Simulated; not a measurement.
# Relaxation energies, trap level and residence time of an excess hole in a 73-atom model of 82P₂O₅–18La₂O₃ glass

## Problem

Ionising radiation leaves holes on the oxygen atoms of phosphate glasses, where they can colour the glass. How long the colour lasts depends on how firmly the network holds a hole once the atoms have moved to accommodate it.

The case here is one periodic model of amorphous 82P₂O₅–18La₂O₃, a cell La₄P₁₈O₅₁ made by simulation. The neutral cell has $N$ electrons and the relaxed structure $R_0$. Removing one electron, with a uniform background to keep the cell neutral overall, and relaxing again gives $R_q$. Each charge state was computed on each structure. No finite-size correction is contained in the energies.

| quantity | symbol | value | unit | origin |
| --- | --- | --- | --- | --- |
| energy of the neutral cell on its own structure R₀, less −67583 eV | $E_0(R_0)$ | −0.037139 | eV | computed [1] |
| energy of the charged cell on R₀ (first step of its relaxation), same zero | $E_q(R_0)$ | −2.63711 | eV | computed [1] |
| energy of the charged cell on its relaxed structure R_q | $E_q(R_q)$ | −2.84016 | eV | computed [1] |
| energy of the neutral cell on R_q | $E_0(R_q)$ | 0.32004 | eV | computed [1] |
| highest filled level of the neutral cell on R₀, on the runs' scale (zero at the mean electrostatic potential) | $\epsilon_0(R_0)$ | 2.8949 | eV | computed [1] |
| highest filled level of the neutral cell on R_q | $\epsilon_0(R_q)$ | 3.7967 | eV | computed [1] |
| the same level in the charged cell on R_q (now empty in one spin) | $\epsilon_q(R_q)$ | 2.7377 | eV | computed [1] |
| distance from the highest filled to the lowest empty level of the neutral cell on R₀, zone centre (either may be an isolated state) | $E_g$ | 3.83 | eV | computed [1] |
| temperature | $T$ | 250 | K | chosen condition |
| attempt frequency | $\nu$ | 1.00×10¹³ | 1/s | assumed, of the order of a lattice vibration |
| unscreened image energy of a unit point charge in this cell, αe²/(8πε₀V^(1/3)) | $u$ | 1.97 | eV | from the cell, by an Ewald sum |

[1] Computed: unnamed code, Kohn-Sham DFT, PBE, PAW, plane waves.

Constants: $k_B$ = 8.6173×10⁻⁵ eV/K.

(a) Find the relaxation energy of the charged cell and the strain energy left in the neutral network on $R_q$.

(b) How far does the vertical level of the trap move between the two structures?

(c) Derive the Slater–Janak midpoint rule and apply it on $R_q$. Does it give the vertical level?

(d) Estimate the residence time of the hole at 250 K, and judge whether the estimate can be trusted.

## Two relaxation energies from four total energies

With the charge state fixed, only the atoms differ between the two energies subtracted:

$$\lambda_q=E_q(R_0)-E_q(R_q)=-2.63711-(-2.84016)=0.203\ \text{eV}$$

$$\lambda_0=E_0(R_q)-E_0(R_0)=0.32004-(-0.037139)=0.357\ \text{eV}$$

If both energy surfaces were parabolas of the same stiffness $K$ along the displacement, each difference would be $\tfrac12K(R_q-R_0)^2$, and the two would be equal.

The spin moments show where the hole sits after relaxation.

Atoms with the largest spin moments in the charged, relaxed cell (moments in spheres about the atoms) (computed: unnamed code, Kohn-Sham DFT, PBE, PAW, plane waves):

| atom | moment (μB) | share of the summed magnitudes |
| --- | --- | --- |
| O | 0.19 | 0.25 |
| O | 0.13 | 0.18 |
| O | 0.11 | 0.15 |

The three leading atoms are all oxygen and carry somewhat more than half of the summed moments. The hole is localised, but not on a single atom.

## The move of the vertical level

The vertical level is $V(R)=E_0(R)-E_q(R)$, minus the energy needed to remove an electron with the atoms held still. Subtracting its values on the two structures and regrouping gives an identity:

$$V(R_q)-V(R_0)=[E_0(R_q)-E_0(R_0)]+[E_q(R_0)-E_q(R_q)]=\lambda_0+\lambda_q$$

The numbers are

$$V(R_0)=-0.037139-(-2.63711)=2.6000\ \text{eV}$$

$$V(R_q)=0.32004-(-2.84016)=3.1602\ \text{eV}$$

$$\lambda_q+\lambda_0=0.203+0.357=0.560\ \text{eV}$$

The level rises by 0.560 eV into a computed gap of 3.83 eV, and so stays on the valence side. The neutral cell's eigenvalue exaggerates the move:

$$\Delta\epsilon=3.7967-2.8949=0.902\ \text{eV}$$

## From Janak's theorem to the midpoint

Write the Kohn–Sham energy with occupations $f_i$ as

$$E=\sum_i f_i\langle\phi_i|\hat t|\phi_i\rangle+F[n],\qquad n=\sum_i f_i|\phi_i|^2$$

where $\hat t$ is the kinetic-energy operator and $F$ holds all the rest. Differentiation with respect to one occupation $f_j$ gives

$$\frac{\partial E}{\partial f_j}=\langle\phi_j|\hat h|\phi_j\rangle+\sum_i f_i\epsilon_i\frac{\partial}{\partial f_j}\langle\phi_i|\phi_i\rangle=\epsilon_j$$

because $\hat h\phi_i=\epsilon_i\phi_i$ and the norms stay at one. In the PAW method an overlap operator enters the norm, with the same outcome. The background adds nothing when the mean electrostatic potential is the zero of energy.

Filling the trap level from $f=0$ to $f=1$ on fixed atoms therefore costs

$$V=\int_0^1\epsilon(f)\,df$$

The one approximation is that $\epsilon$ is linear, $\epsilon(f)=\epsilon_q+Uf$ with $U=\epsilon_0-\epsilon_q$. Then

$$V_{\rm SJ}=\epsilon_q+\frac U2=\frac{\epsilon_0+\epsilon_q}{2}=\frac{3.7967+2.7377}{2}=3.2672\ \text{eV}$$

$$U=3.7967-2.7377=1.06\ \text{eV}$$

Since $U=\partial^2E/\partial f^2$, it is the curvature of the energy. A localised charge $1-f$ has an image energy of $-u(1-f)^2/\varepsilon_\infty$, where $\varepsilon_\infty$ is the electronic dielectric constant. This contributes $-2u/\varepsilon_\infty$ to $U$. The positive total means that the self-interaction of the state outweighs the image term.

On $R_0$ the eigenvalue already differs from the vertical level:

$$\delta(R_0)=2.8949-2.6000=0.29\ \text{eV}$$

## Thermal release

Release returns the hole to the frontier level of the unrelaxed network, at energy $E_q(R_0)$. The cost is $\lambda_q$, if no higher barrier lies on the way. For a classical vibration, whose states are evenly spaced in energy, the chance of holding at least $\lambda_q$ is

$$p=\frac{\int_{\lambda_q}^{\infty}e^{-E/k_BT}\,dE}{\int_0^{\infty}e^{-E/k_BT}\,dE}=e^{-\lambda_q/k_BT}$$

With $\nu$ attempts per second the rate is $\nu p$, and the mean time is its inverse:

$$\tau=\frac{e^{\lambda_q/k_BT}}{\nu}=\frac{\exp\left[0.203/(8.6173\times10^{-5}\times250)\right]}{1.000\times10^{13}\ \text{s}^{-1}}=1.2\times10^{-9}\ \text{s}$$

## What the comparisons show

All references below are PBE results from the same set of runs, not measurements.

| quantity | by hand | reference | unit | hand value less reference |
| --- | --- | --- | --- | --- |
| vertical level on R_q: midpoint of two eigenvalues against the difference of total energies | 3.2672 | 3.1602 (a) | eV | +0.11 |
| the neutral cell's eigenvalue alone against the same difference | 3.7967 | 3.1602 (a) | eV | +0.636 |
| relaxation energy of the charged cell against the strain energy of the neutral one (equal for equal parabolas) | 0.203 | 0.357 (a) | eV | −0.154 (−43 %) |

(a) Full calculation, as in [1].

**The midpoint.** It lies 0.11 eV too high, against 0.636 eV for the neutral eigenvalue alone. It is a useful estimate, but not an exact one. The test concerns only the linearity of $\epsilon(f)$, not the quality of the functional. Adding the simplest bend, $-\tfrac12c f(1-f)$, to $\epsilon(f)$ lowers the integral by $c/12$, so the miss requires $c$ of roughly 1 eV, as large as $U$ itself. The rule works tolerably because the bend enters divided by twelve. A likely reason for the bend, conjectured here, is that the state spreads over more oxygen atoms as it is emptied, which weakens its self-repulsion. The image term of a charge of fixed shape is quadratic in $f$ and cannot cause the miss.

**The unequal relaxation energies.** $\lambda_q$ is 43 % below $\lambda_0$. Either the stiffnesses differ, or the hole on $R_0$ lowers its energy by spreading out, which reduces $\lambda_q$. The four energies cannot separate these causes, but the full calculation shows that the hole is more spread out on $R_0$: its largest spin moment there is less than half of that on $R_q$. The second cause therefore has a part, though its share remains open. The eigenvalues agree with this picture, exceeding the vertical level by only 0.29 eV on $R_0$ but by 0.636 eV on $R_q$.

**The finite cell.** This is the serious doubt about the residence time. With $\varepsilon_s$ the static dielectric constant, $\lambda_0$ lacks $u(1/\varepsilon_\infty-1/\varepsilon_s)$, because the neutral cell on $R_q$ keeps the ionic polarisation of the trapped charge. $\lambda_q$ lacks the same term if the hole is already localised on $R_0$, but is too large by about $u/\varepsilon_s$ if the hole is spread out there. The dielectric constants of this model were not computed. Rough values for such a glass, 2.5 and 6, make the first term about 0.5 eV and the second about 0.3 eV. The spin moments place the hole on $R_0$ between these two limits. The true correction to $\lambda_q$ may therefore have either sign, and in the spread limit it would remove the trap altogether.

PBE over-delocalises holes and so understates both relaxation energies, which acts towards a longer stay. At 250 K a change of only 0.05 eV in $\lambda_q$ alters $\tau$ tenfold. The nanosecond is what the uncorrected energies imply; it is neither a prediction for the glass nor a safe lower bound.

## Range of validity

- **Temperature.** The release law needs $\lambda_q$ to be several times $k_BT$ and the vibrations to be classical. The second condition is already marginal at 250 K, where $h\nu$ is about twice $k_BT$. On cooling, tunnelling of the nuclei takes over and the time stops following the exponential.
- **Cell size.** The image terms fall as the inverse of the cell length. Larger cells would also show whether the frontier level is a mobility edge or merely another localised state.
- **Hole density.** The law describes an isolated hole. At high density, holes interact, screen one another or pair.
- **Coupling.** The trap must gain more by relaxation than the hole gains by spreading; otherwise band-like motion replaces trapping. Where another trap lies close by, direct hopping can empty the first one sooner than release to the frontier level.
- **Disorder.** Another sample of the glass has other traps. A measured decay would reflect a distribution of $\lambda_q$, and hence a wide spread of times rather than a single exponential.

Measured cost of this study's runs, whether or not they are used above (La4P18O51, 73 atoms, k-mesh 1×1×1, cutoff 420 eV), all on 4 threads of Intel Xeon at 2.80GHz (Skylake/Cascade Lake), shared host:

| run | level | charge | runs | wall time |
| --- | --- | --- | --- | --- |
| relaxation of atoms | PBE | 0 | 1 | 3.8 min |
| SCF and DOS | PBE | 0 | 2 | 14 to 15 s each |
| relaxation of atoms | PBE, spin-polarised | -1 | 1 | 8.7 min |
| SCF and DOS | PBE, spin-polarised | +1 | 2 | 50 to 51 s each |
| relaxation of atoms | PBE, spin-polarised | +1 | 1 | 4.1 min |
